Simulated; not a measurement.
# Scatterers in a linear Cu chain, part 6 of 6

Which defect blocks the current most, and in which spin?

DFT PBEsol, plane waves, PAW; relaxation of a chain's period (the session's first sound run).

So far, conductance of the junction (G₀): step 5 (the open system, 15 atoms, spin collinear) 0.479; step 8 (the open system, 14 atoms, spin collinear) 0.145; step 11 (the open system, 13 atoms, spin none) 0.815.

### Step 13. A varied input: output.transmission.reduced_basis = false

This step: DFT PBEsol, plane waves, PAW; transmission of a junction in a chain; changed: output.transmission.reduced_basis = false.

System of this step: linear Cu chain, OO set into the chain. The cell holds 15 atoms: 13 Cu and 2 O. Its edges and angles: a = 7.500 Å, b = 7.500 Å, c = 31.926 Å, α = 90.0°, β = 90.0°, γ = 90.0°. Regions: held atoms, 7 atoms (7 Cu); free atoms, 8 atoms (6 Cu and 2 O). Vacuum lies along a and b. The structure's axis is c.

The atoms of the transmission run (OO set into the chain) are kept and the input is varied, to see whether the result depends on it. The ELF is not written this time.

The input, input.yaml:

```yaml
crystal:
  lattice:
    - [7.5, 0.0, 0.0]
    - [0.0, 7.5, 0.0]
    - [0.0, 0.0, 31.925599029]
  atoms:
    - { symbol: Cu, position: [0.5, 0.5, 0.0] }
    - { symbol: Cu, position: [0.5, 0.5, 0.070642127] }
    - { symbol: Cu, position: [0.5, 0.5, 0.141284255] }
    - { symbol: Cu, position: [0.5, 0.5, 0.211926382] }
    - { symbol: Cu, position: [0.54960999, 0.5, 0.2862240294] }
    - { symbol: Cu, position: [0.4415297894, 0.5, 0.3569551022] }
    - { symbol: Cu, position: [0.5237371422, 0.5, 0.4277573646], spin: 0.23 }
    - { symbol: Cu, position: [0.4802849071, 0.5, 0.5718604572], spin: 0.23 }
    - { symbol: Cu, position: [0.5612984203, 0.5, 0.6427569405] }
    - { symbol: Cu, position: [0.4537486099, 0.5, 0.7135977054] }
    - { symbol: Cu, position: [0.5, 0.5, 0.788073618] }
    - { symbol: Cu, position: [0.5, 0.5, 0.858715745] }
    - { symbol: Cu, position: [0.5, 0.5, 0.929357873] }
    - { symbol: O, position: [0.5639300572, 0.5, 0.484917899], spin: 0.41 }
    - { symbol: O, position: [0.4403895736, 0.5, 0.5146903769], spin: 0.41 }
magnetization:
  spin_polarized: true
kpoints:
  mp_grid: { grid: [1, 1, 4] }
scf:
  occupations: { method: fermi_dirac, width: 0.05 }
hamiltonian:
  xc: pbesol
output:
  transmission:
    e_range: [-2, 2]
    de: 0.035
    kmesh: [1, 1]
    reduced_basis: false
    leads: [[12, 0]]
  dos: { projected: true, e_range: [-4, 3] }
  write_potential: true
  write_density: true
  volumetric_format: npy
```

Command:

```
dft run input.yaml --threads 4 --pin off --max-ram 8192MiB --backend cpu --events-out ev --progress --plain --runs-dir out
```

Numbers of over 12 decimals in the logs are rounded to 6 here.

Output:

```text
[...]
Crystal: 15 atoms, lattice volume = 1795.815 Å³
Basis set: ecut = 420 eV, 35195 PW (Γ)
Bands: 157, of which v1, the nominal top of the filled ones, is band 130 counted from 1 (129 counted from 0)
Symmetry: 2 space group operations
[...]
k-points: 3 of 4 (time reversal used)
[...]
Starting moments: Σ|m| = 1.28 μB on 4 of 15 sites
[...]
SCF iter   1: F=—  HF=-86747.256878 eV  |F-HF|=—  |Δ(HF+E_count)|=         —  Δρ=3.39e-2 (↑3.04e-2 ↓3.39e-2)  dr2=5.37e1  dr2_m=2.84e-1  M=0.741 μB ∫|m|=0.884 μB  β_m=0.30  ethr=3.10e-3  ⟨swp⟩=7.3  Hψ=4156  notcnv=0  defer=21
[...]
SCF iter  30: F=-86740.969370 eV  HF=-86740.969370 eV  |F-HF|=2.38e-8  |Δ(HF+E_count)|=   8.23e-8  Δρ=8.75e-7 (↑8.75e-7 ↓8.71e-7)  dr2=4.10e-8  dr2_m=1.80e-9  M=1.211 μB ∫|m|=1.441 μB  ethr=2.08e-11  ⟨swp⟩=3.0  Hψ=2200  notcnv=0
SCF 1 converged in 30 iterations: F = -86740.969370 eV  dr2 = 4.10e-8
[...]
transmission: 11 of 88 steps passed
transmission: 19 of 88 steps passed
[...]
transmission: 88 of 88 steps passed
[...]
SCF converged after 30 iterations
Magnetization: 1.2109 μB (130.1054 up, 128.8946 down)
Absolute magnetization: 1.4448 μB (∫|ρ↑−ρ↓|, with the PAW one-centre terms)
[...]
Per-site moments (μB) at R_I (Å): [(-0.00297297, 0.930308), (-0.00180182, 0.930308), (-0.00697442, 0.930308), (0.000921134, 0.930308), (0.00249625, 0.989676), (0.029439, 0.966480), (0.156066, 0.762966), (0.156422, 0.762940), (0.029770, 0.966713), (0.00233483, 0.990484), (0.00119787, 0.930308), (-0.00681712, 0.930308), (-0.0018207, 0.930308), (0.273147, 0.547548), (0.273232, 0.547548)]
Free energy (F): -86740.969370 eV
[...]
Internal energy: -86740.818972 eV  (E = F + TS)
E sigma→0 (E₀):  -86740.894171 eV
Entropy (-TS):   -0.150398 eV (-10.027 meV/atom)
Fermi energy:    -3.315108 eV
[...]
--- Band table (eV; the first three rows and the last of 6) ---
  k-point 0 ↑: bands = [... 126 lower, -3.5495, -3.4737, -3.4361, -3.4206, -3.2341, -2.8123, -2.0171, -1.2926, ... 23 higher]
  k-point 1 ↑: bands = [... 126 lower, -3.5408, -3.4743, -3.4363, -3.4215, -3.2825, -2.7696, -2.0528, -1.2517, ... 23 higher]
  k-point 2 ↑: bands = [... 126 lower, -3.5169, -3.4763, -3.4370, -3.4224, -3.3355, -2.7292, -2.0888, -1.2088, ... 23 higher]
  k-point 2 ↓: bands = [... 126 lower, -3.4392, -3.4234, -3.3944, -3.3220, -2.9353, -2.6686, -2.0745, -1.1771, ... 23 higher]
--- Transmission ---
  basis      : 497 plane waves across, 44 finite elements along
  points     : 1, standing for a mesh of 1 x 1
[...]
filled         : 53.2 meV over the level at which it is neutral
    channels       : 1.000000e0 up, 1.000000e0 down
[...]
junction   : crystal 0 to crystal 0, 0.43 to 30.10 Å
    transmission   : 1.770885e-1 up, 7.967612e-1 down
    conductance    : 6.5985e13 S/m² at 300 K (6.6916e13 on every other energy)
[...]
resistance     : 4.7159e-3 Ω µm² beyond half of each lead's own
```

The job ended after 8.3 min (4 threads of Intel Xeon Platinum 8488C (Sapphire Rapids), shared host; peak memory 4.8 GiB; 32 min of CPU time).

Numbers from this step:

| Property | Result |
| --- | --- |
| energy at zero smearing | -86740.8942 eV |
| total moment | 1.211 μB |
| absolute moment | 1.445 μB |
| transmission at the energy nearest the Fermi level, spin up | 0.1771 |
| transmission at the energy nearest the Fermi level, spin down | 0.7968 |
| step of the lead's Hamiltonian | 20.6 meV |
| conductance of the junction | 0.4790 G₀ |

Table of transmission by energy, zero at the Fermi level:

```csv
energy (eV),spin up,spin down
-2.00,0.343,0.365
-1.90,0.426,0.363
-1.79,0.646,0.504
-1.72,0.882,0.628
-1.69,0.322,0.695
-1.58,0.413,0.0781
-1.48,0.221,0.378
-1.37,0.166,0.252
-1.23,1.78,1.01
-1.20,1.92,1.40
-1.12,1.61,1.63
-1.02,0.971,1.16
-0.92,1.32,0.641
-0.84,1.89,1.21
-0.81,1.67,1.50
-0.70,0.511,0.333
-0.60,1.78,1.58
-0.53,1.78,0.641
-0.49,1.01,0.390
-0.46,1.88,1.17
-0.39,1.21,0.781
-0.28,0.404,0.995
-0.18,0.269,0.979
-0.07,0.244,0.918
-0.01,0.177,0.797
0.07,0.139,0.654
0.17,0.100,0.456
0.28,0.0756,0.311
0.38,0.0592,0.216
0.48,0.0478,0.155
0.59,0.0396,0.115
0.69,0.0336,0.0885
0.80,0.0292,0.0703
0.91,0.0259,0.0575
1.01,0.0234,0.0485
1.11,0.0216,0.0420
1.22,0.0204,0.0373
1.36,0.0194,0.0332
1.47,0.0193,0.0313
1.57,0.0196,0.0303
1.68,0.0203,0.0300
1.78,0.0217,0.0305
1.89,0.0237,0.0318
1.99,0.0267,0.0341
```

Open channels of the lead against energy, zero at the Fermi level:

```csv
energy (eV),spin up,spin down
-2.000,1,1
-1.790,3,3
-1.615,3,3
-1.405,3,3
-1.195,3,3
-0.985,4,4
-0.810,6,4
-0.600,6,6
-0.390,4,4
-0.215,4,4
-0.005,1,1
0.205,1,1
0.415,1,1
0.590,1,1
0.800,1,1
1.010,1,1
1.185,1,1
1.395,1,1
1.605,1,1
1.815,1,1
```

It took 8.3 min against 2.1 min for the run it varies, and the conductance is 0.479 G₀ against 0.479 G₀.

The total moment, absolute moment, transmission at the energy nearest the Fermi level, spin up and transmission at the energy nearest the Fermi level, spin down stay within 0.2 % plus 0.001 of the run it varies.

### Step 14. Outcome

```json
{"conductance of the perfect wire": "1.11 G₀", "conductance, OO set into the chain": "0.479 G₀", "thermopower, OO set into the chain": "18.2 μV/K", "spin polarisation of T at the Fermi level, OO set into the chain": "-63.8 %", "conductance, N placed at the side, top site": "0.145 G₀", "thermopower, N placed at the side, top site": "-8.05 μV/K", "conductance, one Cu replaced by Sn": "0.815 G₀", "thermopower, one Cu replaced by Sn": "2.81 μV/K"}
```

The lowest conductance comes with N placed at the side, top site (0.145 G₀) and the highest with one Cu replaced by Sn (0.815 G₀). With OO set into the chain, 44 % of the conductance of that run's own lead (1.08 G₀) is left. With N placed at the side, top site, 13 % of the conductance of that run's own lead (1.16 G₀) is left, so it blocks most of the current. With one Cu replaced by Sn, 69 % of the conductance of that run's own lead (1.18 G₀) is left. Transport is coherent and elastic here: the atoms are frozen, so scattering by vibrations plays no part. With N placed at the side, top site several atoms of the wire itself moved far in the relaxation, so the changed stretch between the held leads may scatter as well as the defect. Adsorbates are named by the site where they were placed; the distances after each relaxation show where they ended. The free region is short: held atoms still bear up to 0.8 eV/Å after a relaxation, and in that cell it isn't centred on the defect. No search over magnetic orders was made; another may lie lower. One term of the program's error estimate for a conductance, of a junction or of the perfect wire, reaches 40 % in this session. The adsorbed N moved by 1.8 Å in the relaxation, so the site named is where it was put. Conductances of a perfect chain off the multiples of half a G0 come from band edges within the thermal window; the square box also splits pairs of bands that an isolated chain keeps degenerate, which moves such edges. The lead's cell of one atom keeps the chain straight and evenly spaced; a zigzag or dimerised form may lie lower.

[Logs are printed without paths, hosts, clocks, repeated set-up lines and the standing remarks that a program may print on its own settings, such as how far it seeks lower states.]

[Hosts, paths, dates, database ids (printed as entryN), source tags and the programs' standing remarks are cut or masked in the printed files.]
